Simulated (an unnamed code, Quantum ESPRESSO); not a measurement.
# Ballistic transmission: vacuum gap of 7.0 Å between two Nb(110) faces, part 3 of 4

Aim: the zero-bias transmission with pwcond for this junction: vacuum gap of 7.0 Å between two Nb(110) faces.

Quantum ESPRESSO 7.5; plane-wave DFT, PBEsol, GBRV ultrasoft pseudopotentials; cross-check by the unnamed code with PAW datasets.

So far. Step 3 (Transmission with pwcond.x): The run is unpolarised; a magnetic state was not tried, may lie lower and would change T. Step 3 (Transmission with pwcond.x): At no point does T exceed the number of channels.

### 4. The open system, with ewind = 2.0 and epsproj = 0.001

Level of this step: transmission by pwcond, lead and junction from one cell; plane-wave DFT, PBEsol, GBRV ultrasoft pseudopotentials (Quantum ESPRESSO).

A sensitivity test on the input.

cond.w.in reads:

```
&inputcond
  outdir = './out'
  prefixt = 'scf'
  tran_file = 'cond.w.dat'
  bdl = 1.4142135633
  bds = 12.7150354518
  ikind = 1
  ewind = 2.0
  epsproj = 0.001
  nz1 = 7
  energy0 = 0.4
  denergy = -0.4
/
43
  0.00000000 0.00000000 0.00694444
  0.00000000 0.08333333 0.01388889
  0.00000000 0.16666667 0.01388889
  0.00000000 0.25000000 0.01388889
  0.00000000 0.33333333 0.01388889
  0.00000000 0.41666667 0.01388889
  0.00000000 0.50000000 0.00694444
  0.08333333 0.00000000 0.02777778
  0.08333333 0.16666667 0.02777778
  0.08333333 0.25000000 0.02777778
  0.08333333 0.33333333 0.02777778
  0.08333333 0.41666667 0.02777778
  0.08333333 0.50000000 0.02777778
  0.16666667 0.00000000 0.02777778
  0.16666667 0.08333333 0.01388889
  0.16666667 0.25000000 0.02777778
  0.16666667 0.33333333 0.02777778
  0.16666667 0.41666667 0.02777778
  0.16666667 0.50000000 0.02777778
  0.16666667 0.58333333 0.01388889
  0.25000000 0.00000000 0.02777778
  0.25000000 0.08333333 0.02777778
  0.25000000 0.33333333 0.02777778
  0.25000000 0.41666667 0.02777778
  0.25000000 0.50000000 0.02777778
  0.25000000 0.58333333 0.02777778
  0.33333333 0.00000000 0.02777778
  0.33333333 0.08333333 0.02777778
  0.33333333 0.16666667 0.01388889
  0.33333333 0.41666667 0.02777778
  0.33333333 0.50000000 0.02777778
  0.33333333 0.58333333 0.02777778
  0.33333333 0.66666667 0.01388889
  0.41666667 0.00000000 0.02777778
  0.41666667 0.08333333 0.02777778
  0.41666667 0.16666667 0.02777778
  0.41666667 0.50000000 0.02777778
  0.41666667 0.58333333 0.02777778
  0.41666667 0.66666667 0.02777778
  0.50000000 0.00000000 0.01388889
  0.50000000 0.08333333 0.02777778
  0.50000000 0.16666667 0.02777778
  0.50000000 0.25000000 0.01388889
3
```

Command:

```console
OMP_NUM_THREADS=1 mpirun -n 4 pwcond.x -in cond.w.in > cond.w.out
```

The program printed:

```text
[banner, memory and clock lines left out]
Program PWCOND v.7.5 starts
[citation notice left out]

[...]
./out/scf.save/

     IMPORTANT: XC functional enforced from input :
     Exchange-correlation= PBESOL
                           (   1   4  10   8   0   0   0)
     Any further DFT definition will be discarded
     Please, verify this is what you really want

     Check: negative core charge=   -0.000002
     Reading collected, re-writing distributed wavefunctions

===== INPUT FILE containing all the regions =====

     GEOMETRY:

     lattice parameter (alat)  =       6.2739  a.u.
     the volume                =    2220.3091 (a.u.)^3
     the cross section         =      27.8329 (a.u.)^2
     l of the unit cell        =      12.7150 (alat)
     number of atoms/cell      =           16
     number of atomic types    =            1

     crystal axes: (cart. coord. in units of alat)
               a(1) = (  1.0000  0.0000  0.0000 )
               a(2) = (  0.5000  0.7071  0.0000 )
               a(3) = (  0.0000  0.0000 12.7150 )

   Cartesian axes

     site n.     atom                  positions (alat units)
          1        Nb     tau(  1)=(  0.0000  0.0000 12.7150  )
          2        Nb     tau(  2)=(  0.5000  0.0000  0.7071  )
          3        Nb     tau(  3)=(  0.0000  0.0000  1.4142  )
          4        Nb     tau(  4)=(  0.5000  0.0000  2.1213  )
          5        Nb     tau(  5)=(  0.0000  0.0000  2.8284  )
          6        Nb     tau(  6)=(  0.5000  0.0000  3.5355  )
          7        Nb     tau(  7)=(  0.0000  0.0000  4.2426  )
          8        Nb     tau(  8)=(  0.5000  0.0000  4.9497  )
          9        Nb     tau(  9)=(  0.0000  0.0000  7.0582  )
         10        Nb     tau( 10)=(  0.5000  0.0000  7.7653  )
         11        Nb     tau( 11)=(  0.0000  0.0000  8.4724  )
         12        Nb     tau( 12)=(  0.5000  0.0000  9.1795  )
         13        Nb     tau( 13)=(  0.0000  0.0000  9.8866  )
         14        Nb     tau( 14)=(  0.5000  0.0000 10.5937  )
         15        Nb     tau( 15)=(  0.0000  0.0000 11.3008  )
         16        Nb     tau( 16)=(  0.5000  0.0000 12.0079  )

     nr1s                      =           25
     nr2s                      =           24
     nr3s                      =          324
     nr1sx                     =           25
     nr2sx                     =           24
     nr3sx                     =          324
     nr1                       =           30
     nr2                       =           25
     nr3                       =          360
     nr1x                      =           30
     nr2x                      =           25
     nr3x                      =          360

 _______________________________
  Radii of nonlocal spheres:

     type       ibeta     ang. mom.          radius (alat units)
       Nb         1         0                    0.3529
       Nb         2         0                    0.3529
       Nb         3         1                    0.3529
       Nb         4         1                    0.3529
       Nb         5         2                    0.3529
       Nb         6         2                    0.3529
----- General information -----

--- T calc. with identical leads (ikind=1) ---

     nrx                       =           25
     nry                       =           24
     nz1                       =            7

     energy0               =         4.0E-01
     denergy               =        -4.0E-01
     nenergy               =          3
     ecut2d                =         4.0E+01
     ewind                 =         2.0E+00
     epsproj               =         1.0E-03

     number of k_|| points=   43
                       cryst. coord.
        k(    1) = (   0.0000000   0.0000000), wk =   0.0069444
        k(    2) = (   0.0000000   0.0833333), wk =   0.0138889
[...]
k(   43) = (   0.5000000   0.2500000), wk =   0.0138889
----- Information about left/right lead -----

     nocros                   =           18
     noins                    =           18
     norb                     =           54
     norbf                    =          270
     nrz                      =           36

      iorb      type   ibeta   ang. mom.   m       position (alat)
        1        1       1        0        1   taunew(   1)=(  0.0000  0.0000  0.0000)
        2        1       2        0        1   taunew(   2)=(  0.0000  0.0000  0.0000)
[...]
54        1       6        2        5   taunew(  54)=(  0.0000  0.0000  1.4142)
    k slab    z(k)  z(k+1)     crossing(iorb=1,norb)
    1   0.0000 0.0393 0.0393   111111111111111111000000000000000000000000000000000000
    2   0.0393 0.0786 0.0393   111111111111111111000000000000000000000000000000000000
[...]
36   1.3749 1.4142 0.0393   000000000000000000000000000000000000111111111111111111
----- Information about scattering region -----

     noins                    =          234
     norb                     =          270
     norbf                    =          270
     nrz                      =          288

      iorb      type   ibeta   ang. mom.   m       position (alat)
        1        1       1        0        1   taunew(   1)=(  0.0000  0.0000 -0.0000)
        2        1       2        0        1   taunew(   2)=(  0.0000  0.0000 -0.0000)
[...]
270        1       6        2        5   taunew( 270)=(  0.0000  0.0000 11.3008)
 ngper, shell number =           91          23
 ngper, n2d =           91          41
---  E-Ef =    0.4000000  k =    0.0000000   0.0000000
---  ie =          1  ik =          1
 Nchannels of the left tip =            2
 Right moving states:
   k1(2pi/a)   k2(2pi/a)   E-Ef (eV)
   0.0335806   0.0000061   0.4000000
  -0.3314498   0.0000158   0.4000000
 Left moving states:
   k1(2pi/a)   k2(2pi/a)   E-Ef (eV)
  -0.0335806   0.0000061   0.4000000
   0.3314500   0.0000158   0.4000000

 to transmit
 Band j to band i transmissions and reflections:
    j         i     |T_ij|^2    |R_ij|^2

    1 -->     1     0.00000     1.00000
    1 -->     2     0.00000     0.00000
   Total T_j, R_j =    0.00000  1.00000

    2 -->     1     0.00000     0.00000
    2 -->     2     0.12754     0.87245
   Total T_j, R_j =    0.12754  0.87245

E-Ef(ev), T(x2 spins) =    0.4000000   0.2550885
---  E-Ef =    0.0000000  k =    0.0000000   0.0000000
---  ie =          2  ik =          1
 Nchannels of the left tip =            3
 Right moving states:
   k1(2pi/a)   k2(2pi/a)   E-Ef (eV)
  -0.2623250  -0.0000004   0.0000000
  -0.4027337  -0.0000227   0.0000000
  -0.4275378   0.0000297   0.0000000
 Left moving states:
   k1(2pi/a)   k2(2pi/a)   E-Ef (eV)
   0.2623250  -0.0000004   0.0000000
   0.4027329  -0.0000227   0.0000000
   0.4275385   0.0000297   0.0000000

 to transmit
 Band j to band i transmissions and reflections:
    j         i     |T_ij|^2    |R_ij|^2

    1 -->     1     0.00000     1.00000
    1 -->     2     0.00000     0.00000
    1 -->     3     0.00000     0.00000
   Total T_j, R_j =    0.00000  1.00000

    2 -->     1     0.00000     0.00000
    2 -->     2     0.00456     0.34578
    2 -->     3     0.01101     0.63864
   Total T_j, R_j =    0.01557  0.98443

    3 -->     1     0.00000     0.00000
    3 -->     2     0.00957     0.63867
    3 -->     3     0.02313     0.32862
   Total T_j, R_j =    0.03271  0.96729

E-Ef(ev), T(x2 spins) =    0.0000000   0.0965591
---  E-Ef =   -0.4000000  k =    0.0000000   0.0000000
---  ie =          3  ik =          1
 Nchannels of the left tip =            1
 Right moving states:
   k1(2pi/a)   k2(2pi/a)   E-Ef (eV)
  -0.3966660  -0.0000004  -0.4000000
 Left moving states:
   k1(2pi/a)   k2(2pi/a)   E-Ef (eV)
   0.3966660  -0.0000004  -0.4000000

 to transmit
 Band j to band i transmissions and reflections:
    j         i     |T_ij|^2    |R_ij|^2

    1 -->     1     0.00000     1.00000
   Total T_j, R_j =    0.00000  1.00000

E-Ef(ev), T(x2 spins) =   -0.4000000   0.0000000
 ngper, shell number =           91          50
 ngper, n2d =           91          41
[... further energies and points left out ...]
---  E-Ef =    0.4000000  k =    0.5000000   0.2500000
---  ie =          1  ik =         43
 Nchannels of the left tip =            1
 Right moving states:
   k1(2pi/a)   k2(2pi/a)   E-Ef (eV)
  -0.1676405  -0.0000074   0.4000000
 Left moving states:
   k1(2pi/a)   k2(2pi/a)   E-Ef (eV)
   0.1676406  -0.0000074   0.4000000

 to transmit
 Band j to band i transmissions and reflections:
    j         i     |T_ij|^2    |R_ij|^2

    1 -->     1     0.00034     0.99966
   Total T_j, R_j =    0.00034  0.99966

E-Ef(ev), T(x2 spins) =    0.4000000   0.0006785
---  E-Ef =    0.0000000  k =    0.5000000   0.2500000
---  ie =          2  ik =         43
 Nchannels of the left tip =            1
 Right moving states:
   k1(2pi/a)   k2(2pi/a)   E-Ef (eV)
  -0.2761414  -0.0000146   0.0000000
 Left moving states:
   k1(2pi/a)   k2(2pi/a)   E-Ef (eV)
   0.2761416  -0.0000146   0.0000000

 to transmit
 Band j to band i transmissions and reflections:
    j         i     |T_ij|^2    |R_ij|^2

    1 -->     1     0.00055     0.99945
   Total T_j, R_j =    0.00055  0.99945

E-Ef(ev), T(x2 spins) =    0.0000000   0.0010987
---  E-Ef =   -0.4000000  k =    0.5000000   0.2500000
---  ie =          3  ik =         43
 Nchannels of the left tip =            1
 Right moving states:
   k1(2pi/a)   k2(2pi/a)   E-Ef (eV)
   0.3511900   0.0000258  -0.4000000
 Left moving states:
   k1(2pi/a)   k2(2pi/a)   E-Ef (eV)
  -0.3511882   0.0000258  -0.4000000

 to transmit
 Band j to band i transmissions and reflections:
    j         i     |T_ij|^2    |R_ij|^2

    1 -->     1     0.00005     0.99995
   Total T_j, R_j =    0.00005  0.99995

E-Ef(ev), T(x2 spins) =   -0.4000000   0.0000980
   T_tot     0.40000      0.22268E-01
   T_tot     0.00000      0.38809E-01
   T_tot    -0.40000      0.11458E+00

[...]
```

Hardware: 4 MPI ranks of Arm Neoverse V2, shared host.

The changed values were drawn from a wide range, not chosen for quality; the comparison shows what they did here together.

Beside the run it was changed from:

| quantity | this run | unchanged run | difference |
| --- | --- | --- | --- |
| transmission at the Fermi level, one spin | 0.01940 | 0.01988 | -4.8e-4 |
| lead channels at the Fermi level, one spin | 1.757 | 1.729 | 0.028 |

Over all energies T moves by up to 0.0035, at -0.4 eV.

The physical values in this table move by up to 2.4 %.

[end of part 3 of 4]

[Logs are printed without paths, hosts, clocks, repeated set-up lines and the standing remarks that a program may print on its own settings, such as how far it seeks lower states.]

[Hosts, paths, dates, database ids (printed as entryN), source tags and the programs' standing remarks are cut or masked in the printed files.]

[Maps of the electrostatic potential energy from the unnamed code leave out the sawtooth potential of an applied field or a dipole correction, so their vacuum need not be flat; planar profiles and work functions include it.]
